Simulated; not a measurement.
**SnSe2 monolayer (2H): modes against uniaxial strain along a, the zigzag direction, with the width clamped**

Wanted: the shifts of the zone-centre modes of SnSe2 monolayer (2H) with strain.

Calculated with an electronic-structure code; DFT PBE, scalar-relativistic, plane waves, PAW; PAW set soft_1.

## (1) Set-up

The cell holds 3 atoms: 1 Sn and 2 Se. Its edges and angles: a = 3.800 Å, b = 3.800 Å, c = 30.460 Å, α = 90.0°, β = 90.0°, γ = 120.0°. Vacuum lies along c. The height across the vacuum is the one that the program set for its solve, not the one typed.

## (2) A rough relaxation first

A rough relaxation comes first, because large forces or stress need no tight tolerances yet. The program lengthens the typed cell of 20.0 Å along the normal to 30.5 Å, as its cut-off of the electrostatics needs, and moves no atom.

Contents of input.yaml:

```yaml
crystal:
  lattice:
    - [3.8, 0.0, 0.0]
    - [-1.9, 3.2909, 0.0]
    - [0.0, 0.0, 20.0]
  atoms:
    - { symbol: Sn, position: [0.333333, 0.666667, 0.5] }
    - { symbol: Se, position: [0.666667, 0.333333, 0.58325] }
    - { symbol: Se, position: [0.666667, 0.333333, 0.41675] }
  periodic: [true, true, false]
kpoints:
  mp_grid: { grid: [6, 6, 1] }
hamiltonian:
  xc: pbe
  pseudopotentials: { kind: paw, paw: { folder: soft_1 } }
scf:
  occupations: { method: gaussian, width: 0.1 }
output:
  forces: true
  stress: true
  eigenvalues: true
relax:
  adjacent_minimum: "off"
  f_tol: 0.05
  max_steps: 80
  cell: { stress_2d_tol: 0.02 }
```

Started as:

```
dft run input.yaml --threads 4 --pin off --max-ram 16384MiB --backend cpu --events-out ev --progress --plain --runs-dir out
```

Numbers of over 12 decimals in the logs are rounded to 6 here.

What it wrote:

```text
[...]
F+E_penalty+E_count = -16962.68107776 eV   max|allowed force component| = 1.596e-3 eV/Å   (the final SCF, on the basis selected at the relaxed cell)
  cell:  # Å, volume = 379.3053 Å³
    - [3.791964, 0.0, 0.0]
    - [-1.895982, 3.283937, 0.0]
    - [0.0, 0.0, 30.46]
  atoms:
    - { symbol: Sn, position: [0.333333, 0.666667, 0.328299] }
    - { symbol: Se, position: [0.666667, 0.333333, 0.385109] }
    - { symbol: Se, position: [0.666667, 0.333333, 0.271490] }
[key lines of the parts left out:]
SCF converged after 6 iterations
Free energy (F): -16962.681078 eV
Fermi energy:    -5.659305 eV
P = ½ c Tr σ = 0.0108 N/m
```

Run time: 14 s. Hardware: 4 threads of Arm Neoverse V1, shared host; peak memory 0.67 GiB; 52 s of CPU time.

Step by step:

```csv
step,energy less that of the first step (eV),largest force component (eV/Å),volume (Å³)
1,0.0000,0.7876,380.92
2,0.0931,1.0864,373.97
3,-0.0458,0.1495,378.46
4,-0.0481,0.0250,379.03
5,-0.0482,0.0016,379.31
6*,-0.0482,0.0016,379.31
```

Relaxation steps marked * repeat the geometry before them on a plane-wave basis chosen anew for their cell, so energy and pressure can jump there. Relaxation step 2 was tried and not accepted.

The run keeps the 12 symmetry operations that it works with, so distortions that break them were not tested.

```csv
cell as run,before,after,change
a (Å),3.800,3.792,-0.2 %
b (Å),3.800,3.792,-0.2 %
```

The atoms that moved most (Å, along periodic axes as changes of fractional coordinates times the final cell, across vacuum about the mean position):

```csv
atom,dx,dy,dz,length
Se2,0.000,0.000,0.065,0.065
Se3,0.000,0.000,-0.065,0.065
```

Final coordinates:

```xyz
3
Lattice="3.7920 0.0000 0.0000 -1.8960 3.2839 0.0000 0.0000 0.0000 30.4600" Properties=species:S:1:pos:R:3
Sn    0.0000    2.1893   10.0000
Se    1.8960    1.0946   11.7304
Se    1.8960    1.0946    8.2696
```

This step gave:

```
gap on the k-mesh : 0 eV
area per atom     : 4.151 Å²
```

The relaxation ends with a largest force component of 0.0016 eV/Å.

## (3) Relaxation

The cell and atoms are relaxed, since residual forces and stress would shift the frequencies.

input.yaml, the sections that differ from step 2:

```yaml
crystal:
  lattice:
    - [3.7919640749, 0.0, 0.0]
    - [-1.8959820374, 3.2839372191, 0.0]
    - [0.0, 0.0, 30.46]
  atoms:
    - { symbol: Sn, position: [0.3333333333, 0.6666666667, 0.3282994091] }
    - { symbol: Se, position: [0.6666666667, 0.3333333333, 0.3851090976] }
    - { symbol: Se, position: [0.6666666667, 0.3333333333, 0.2714897205] }
  periodic: [true, true, false]
kpoints:
  mp_grid: { grid: [12, 12, 1] }
relax:
  adjacent_minimum: "off"
  f_tol: 0.005
  max_steps: 80
  cell: { stress_2d_tol: 0.02 }
# hamiltonian, scf, output: as in step 2
```

What it wrote:

```text
[...]
Crystal: 3 atoms, lattice volume = 379.305 Å³
Basis set: ecut = 420 eV, 7433 PW (Γ), exchange–correlation on 54×54×432 points (8 copies of the dense FFT grid, shifted against one another)
Bands: 28, of which v1, the nominal top of the filled ones, is band 23 counted from 1 (22 counted from 0)
Symmetry: 12 space group operations
[...]
--- Relaxed structure (3 steps of the walk, 2 accepted, 1 SCFs on fresh bases) ---
[...]
cell:  # Å, volume = 379.7224 Å³
    - [3.794048, -2.8883432848253965e-11, 0.0]
    - [-1.897024, 3.285742, 0.0]
    - [0.0, 0.0, 30.46]
  atoms:
    - { symbol: Sn, position: [0.333333, 0.666667, 0.328299] }
    - { symbol: Se, position: [0.666667, 0.333333, 0.384950] }
    - { symbol: Se, position: [0.666667, 0.333333, 0.271649] }
[key lines of the parts left out:]
SCF converged after 7 iterations
Free energy (F): -16962.695868 eV
Fermi energy:    -5.630364 eV
P = ½ c Tr σ = 0.0046 N/m
```

The job ended after 24 s (4 threads; peak memory 0.74 GiB).

Little changed from the start: no atom moved by 0.005 Å and no cell edge by 0.1 %.

This step gave:

* gap on the k-mesh: 0.02421 eV
* area per atom: 4.155 Å²

## (4) Tight relaxation

Phonons need small forces and stress, so the relaxation is finished with tight tolerances on 12×12×1 k points.

input.yaml, the sections that differ from step 3:

```yaml
crystal:
  lattice:
    - [3.7940480531, 0.0, 0.0]
    - [-1.8970240265, 3.2857419971, 0.0]
    - [0.0, 0.0, 30.46]
  atoms:
    - { symbol: Sn, position: [0.3333333333, 0.6666666667, 0.3282994091] }
    - { symbol: Se, position: [0.6666666667, 0.3333333333, 0.3849499087] }
    - { symbol: Se, position: [0.6666666667, 0.3333333333, 0.2716489094] }
  periodic: [true, true, false]
output:
  forces: true
  stress: true
  eigenvalues: true
  write_density: true
  write_potential: true
  elf: true
  volumetric_format: npy
relax:
  adjacent_minimum: "off"
  f_tol: 0.001
  max_steps: 60
  cell: { stress_2d_tol: 0.002 }
# kpoints, hamiltonian, scf: as in step 3
```

What it wrote:

```text
[...]
Crystal: 3 atoms, lattice volume = 379.722 Å³
Basis set: ecut = 420 eV, 7445 PW (Γ), exchange–correlation on 54×54×432 points (8 copies of the dense FFT grid, shifted against one another)
Bands: 28, of which v1, the nominal top of the filled ones, is band 23 counted from 1 (22 counted from 0)
Symmetry: 12 space group operations
[...]
° read free of the cell's end (the report's vacuum.weakly_bound_levels)
--- Relaxed structure (3 steps of the walk, 2 accepted, 1 SCFs on fresh bases) ---
[...]
cell:  # Å, volume = 379.7518 Å³
    - [3.794195, -2.8868641845387078e-11, 0]
    - [-1.897097, 3.285869, 0]
    - [0, 0, 30.46]
  atoms:
    - { symbol: Sn, position: [0.333333, 0.666667, 0.328299] }
    - { symbol: Se, position: [0.666667, 0.333333, 0.384945] }
    - { symbol: Se, position: [0.666667, 0.333333, 0.271654] }
[key lines of the parts left out:]
SCF converged after 10 iterations
Free energy (F): -16962.695869 eV
Fermi energy:    -5.630714 eV
P = ½ c Tr σ = 0.0019 N/m
```

Elapsed: 27 s, on 4 threads; peak memory 0.75 GiB; 1.7 min of CPU time.

Little changed from the start: no atom moved by 0.005 Å and no cell edge by 0.1 %.

This step gave:

- gap on the k-mesh: 0.02475 eV
- area per atom: 4.156 Å²

ELF in the ac plane at fractional y = 0.333, with atoms of Se within 0.2 Å of it. It is the smooth field of the valence electrons, not physical close to the nuclei.

Ten even steps from '_' (0.00) to '@' (0.79), each cell a mean:
```
____________________________
____________________________
____________________________
____________________________
____________________________
____________________________
____________________________
____________________________
____________________________
____________________________
____________________________
____________________________
______________............__
::______..==##%%@@@@@@%%##**
**::....++%%@@@@**++++%%@@@@
==------==++******++********
==------==++****++++++****++
**--....++%%@@@@**==++%%@@@@
--______::++##@@@@@@@@@@%%**
____________....::::::....__
____________________________
____________________________
____________________________
____________________________
```
Columns run along a (3.8 Å), rows up along c (30.5 Å). Atoms in or near the plane, at fractional coordinates: Se at (0.67, 0.38), Se at (0.67, 0.27).

Valence density in the ac plane at fractional y = 0.333, with atoms of Se within 0.2 Å of it. It is the smooth field of the valence electrons, not physical close to the nuclei.

Values in e/Å³, 24 rows by 14 columns, each cell a mean:
```
 0  0  0  0  0  0  0  0  0  0  0  0  0  0
 0  0  0  0  0  0  0  0  0  0  0  0  0  0
 0  0  0  0  0  0  0  0  0  0  0  0  0  0
 0  0  0  0  0  0  0  0  0  0  0  0  0  0
 0  0  0  0  0  0  0  0  0  0  0  0  0  0
 0  0  0  0  0  0  0  0  0  0  0  0  0  0
 0  0  0  0  0  0  0  0  0  0  0  0  0  0
 0  0  0  0  0  0  0  0  0  0  0  0  0  0
 0  0  0  0  0  0  0  0  0  0  0  0  0  0
 0  0  0  0  0  0  0  0  0  0  0  0  0  0
 0  0  0  0  0  0  0  0  0  0  0  0  0  0
 0  0  0  0  0  0  0  0  0  0  0  0  0  0
 0  0  0  0  0  0  0  0  0  0  0  0  0  0
 0  0  0  0  0  0  0  0  0  0  0  0  0  0
 0  0  0  0  0  0  1  2  9 21 15  3  1  0
 0  0  0  0  0  0  0  0  1  1  1  1  0  0
 0  0  0  0  0  0  0  0  1  1  1  0  0  0
 0  0  0  0  0  0  1  2 10 22 15  3  1  0
 0  0  0  0  0  0  0  0  0  0  0  0  0  0
 0  0  0  0  0  0  0  0  0  0  0  0  0  0
 0  0  0  0  0  0  0  0  0  0  0  0  0  0
 0  0  0  0  0  0  0  0  0  0  0  0  0  0
 0  0  0  0  0  0  0  0  0  0  0  0  0  0
 0  0  0  0  0  0  0  0  0  0  0  0  0  0
```
Columns run along a (3.8 Å), rows up along c (30.5 Å). Atoms in or near the plane, at fractional coordinates: Se at (0.67, 0.38), Se at (0.67, 0.27).

Electrostatic potential energy in the ac plane at fractional y = 0.333, with atoms of Se within 0.2 Å of it. With pseudopotentials it is smooth inside the atoms' cores, unlike the true potential.

Ten even steps from '0' (-17 eV) to '9' (0 eV), each cell a mean:
```
99999999999999
99999999999999
99999999999999
99999999999999
99999999999999
99999999999999
99999999999999
99999999999999
99999999999999
99999999999999
99999999999999
99999999999999
99999999999999
99999998877899
78988610465104
65455654333456
54445665444456
78888610465004
99999988766789
99999999999999
99999999999999
99999999999999
99999999999999
99999999999999
```
Columns run along a (3.8 Å; values clipped at the 3rd and 97th percentile), rows up along c (30.5 Å). Atoms in or near the plane, at fractional coordinates: Se at (0.67, 0.38), Se at (0.67, 0.27).

The largest force component left is 0.28 meV/Å, within the tolerances set.

## (5) Zone-centre response at rest

The force constants come from the linear response of the density to a displacement.

The modes at rest are the reference of the series.

input.yaml, the sections that differ from step 4:

```yaml
crystal:
  lattice:
    - [3.794194891, 0.0, 0.0]
    - [-1.8970974455, 3.2858691626, 0.0]
    - [0.0, 0.0, 30.46]
  atoms:
    - { symbol: Sn, position: [0.3333333333, 0.6666666667, 0.3282994091] }
    - { symbol: Se, position: [0.6666666667, 0.3333333333, 0.3849452767] }
    - { symbol: Se, position: [0.6666666667, 0.3333333333, 0.2716535414] }
  periodic: [true, true, false]
output:
  eigenvalues: true
phonons:
  method: dfpt
# kpoints, hamiltonian, scf: as in step 4
# relax: removed
```

What it wrote:

```text
Warning: crystal.symmetry: narrowed to the stabiliser of the run's FFT grids — unitary ops 12 → 6. A phonons.method: dfpt run fills in the rows of the dynamical matrix that it does not solve by its symmetry operations, which is exact only for operations that map its FFT grids onto themselves: filled in by any other, the frequencies could depend on the order in which like atoms are typed, or, by more than the grids' own error, on where the crystal sits among the grids' points. Excluded: 6 operations. The run can therefore solve more perturbations, solve them on more k-points, or both, and cost more. [rest of the remark cut]
[...]
Crystal: 3 atoms, lattice volume = 379.752 Å³
Basis set: ecut = 420 eV, 7445 PW (Γ), exchange–correlation on 54×54×432 points (8 copies of the dense FFT grid, shifted against one another)
Bands: 28, of which v1, the nominal top of the filled ones, is band 23 counted from 1 (22 counted from 0)
Symmetry: 12 space group operations
k-points: 43 of 144 (irreducible under 2 space group operations, time reversal used)
[...]
SCF iter  11: F=-16962.695869 eV  HF=-16962.695869 eV  |F-HF|=3.64e-12  |Δ(HF+E_count)|=  2.00e-10  Δρ=6.47e-9  dr2=2.86e-13  ethr=1.00e-12  ⟨swp⟩=18.6  Hψ=8076  notcnv=0
SCF 1 converged in 11 iterations: F = -16962.695869 eV  dr2 = 2.86e-13
[...]
DFPT response loops at Γ: preconditioner auto → none (partly filled bands, converged f_vac=0.765); β = 0.50; Broyden in place of MSR1
SCF converged after 11 iterations
Free energy (F): -16962.695869 eV
[...]
Internal energy: -16962.692433 eV  (E = F + TS)
E sigma→0 (E₀):  -16962.694151 eV
Entropy (-TS):   -0.003436 eV (-1.145 meV/atom)
Fermi energy:    -5.630714 eV
[...]
--- Band table (eV; the first three rows and the last of 43) ---
  k-point 0: bands = [... 19 lower, -6.4592, -6.4592, -5.6543, -5.6543, -5.1513, -2.1124, -1.5615, -1.5615, ... 1 higher]
  k-point 1: bands = [... 19 lower, -7.1121, -6.5941, -6.0575, -5.7092, -4.6856, -1.8724 (-1.8724°), -1.7108 (-1.7108°), -1.4129, ... 1 higher]
  k-point 2: bands = [... 19 lower, -7.4919, -6.9208, -6.6825, -5.8522, -4.3392, -2.3351, -1.0983 (-1.0982°), -1.0459, ... 1 higher]
  k-point 42: bands = [... 19 lower, -9.2137, -9.0609, -7.3834, -6.1420, -4.7240, -2.8040, -0.7210, -0.1937, ... 1 higher]
  ° read free of the cell's end (the report's vacuum.weakly_bound_levels)
--- Phonons (Γ-DFPT): 6 representative perturbations + reference, on 43 of 144 k-points (Σ response iterations 23) ---
  ASR residual: 1.077e-4 → 0.000e0 eV/Å²; symmetrization residual: 2.931e-5 eV/Å²
  The last average, over the group as it would stand without the narrowing to the FFT grids, took up to 8.049e-6 eV/Å² of the zone centre's force constants
  ASR residual per site (eV/Å²): 1.08e-4 1.50e-6 4.33e-5
  Γ frequencies (cm⁻¹): -85.33 -85.33 0.00 0.00 0.00 130.19 130.19 199.13 229.71
  non-analytic LO–TO correction: not included (Born effective charges unavailable; polar crystals: no LO–TO splitting at Γ)
```

Elapsed: 99 s, on 4 threads; peak memory 1.8 GiB; 6.4 min of CPU time.

Numbers from this step:

```yaml
sum_rule_residual_before_enforcement: 1.08e-4 eV/Å²
point_group: -6m2
highest_optical_mode_at_the_zone_centre_no_lo_to_term: 229.7 cm⁻¹
lowest_optical_zone_centre_mode: -85.33 cm⁻¹
```

Without the LO-TO term. Patterns of degenerate modes are one choice out of their space. Modes at Γ, with each element's share of the kinetic energy (negative means imaginary):

```csv
mode,frequency (cm⁻¹),symmetry,Sn %,Se %
1,-85.3,E'',0,100
2,-85.3,E'',0,100
3,0.0,acoustic,43,57
4,0.0,acoustic,43,57
5,0.0,acoustic,43,57
6,130.2,E',57,43
7,130.2,E',57,43
8,199.1,A1',0,100
9,229.7,A2'',57,43
```

Displacements in mode 2 (-85.3 cm⁻¹), the largest set to 1:
```
Sn1  0.00  0.00  0.00
Se2  0.42  1.00  0.00
Se3 -0.42 -1.00  0.00
```

Displacements in mode 6 (130.2 cm⁻¹), the largest set to 1:
```
Sn1  0.00  1.00  0.00
Se2  0.00 -0.75  0.00
Se3  0.00 -0.75  0.00
```

Before it was imposed, the acoustic sum rule was missed by 1.1e-4 eV/Å². Small misses are needed for a sound result but don't prove that mesh and cutoff are converged. The lowest optical mode is imaginary, 85.3i cm⁻¹, so the energy falls along it.

## (6) A member of the series: uniaxial strain of +5 % along a, the zigzag direction, with the width clamped

The cell takes a uniaxial strain of +5 % along a, the zigzag direction, with the width clamped. The cell is held, and the atoms relax in it.

input.yaml, the sections that differ from step 5:

```yaml
crystal:
  lattice:
    - [3.9839046356, 0.0, 0.0]
    - [-1.9919523178, 3.2858691626, 0.0]
    - [0.0, 0.0, 30.46]
  atoms:
    - { symbol: Sn, position: [0.3325691633, 0.6651383267, 0.3282994091] }
    - { symbol: Se, position: [0.6670487516, 0.3340975034, 0.3847532946] }
    - { symbol: Se, position: [0.6670487516, 0.3340975034, 0.2718455236] }
  periodic: [true, true, false]
output:
  forces: true
  stress: true
  eigenvalues: true
relax:
  adjacent_minimum: "off"
  f_tol: 0.001
  max_steps: 60
# kpoints, hamiltonian, scf: as in step 5
# phonons: removed
```

What it wrote:

```text
[...]
--- Relaxed structure (4 steps of the walk, 3 accepted, 0 SCFs on fresh bases) ---
  F+E_penalty+E_count = -16962.63469293 eV   max|allowed force component| = 2.555e-5 eV/Å
  cell:  # Å, volume = 398.7394 Å³
    - [3.9839046356, 0.0, 0.0]
    - [-1.9919523178, 3.2858691626, 0.0]
    - [0.0, 0.0, 30.46]
  atoms:
    - { symbol: Sn, position: [0.332499, 0.664998, 0.3282994091] }
    - { symbol: Se, position: [0.667084, 0.334167, 0.384726] }
    - { symbol: Se, position: [0.667084, 0.334167, 0.271872] }
[key lines of the parts left out:]
SCF converged after 4 iterations
Free energy (F): -16962.634693 eV
Fermi energy:    -5.797013 eV
P = ½ c Tr σ = -1.9708 N/m
```

Run time: 50 s. Hardware: 4 threads; peak memory 0.9 GiB.

No atom moved by 0.005 Å in the relaxation.

Numbers from this step:

* gap on the k-mesh: 0 eV
* area per atom: 4.364 Å²

The largest force component left is 0.026 meV/Å.

(Continued in part 2 of 2.)

[Logs are printed without paths, hosts, clocks, repeated set-up lines and the standing remarks that a program may print on its own settings, such as how far it seeks lower states.]

[Hosts, paths, dates, database ids (printed as entryN), source tags and the programs' standing remarks are cut or masked in the printed files.]
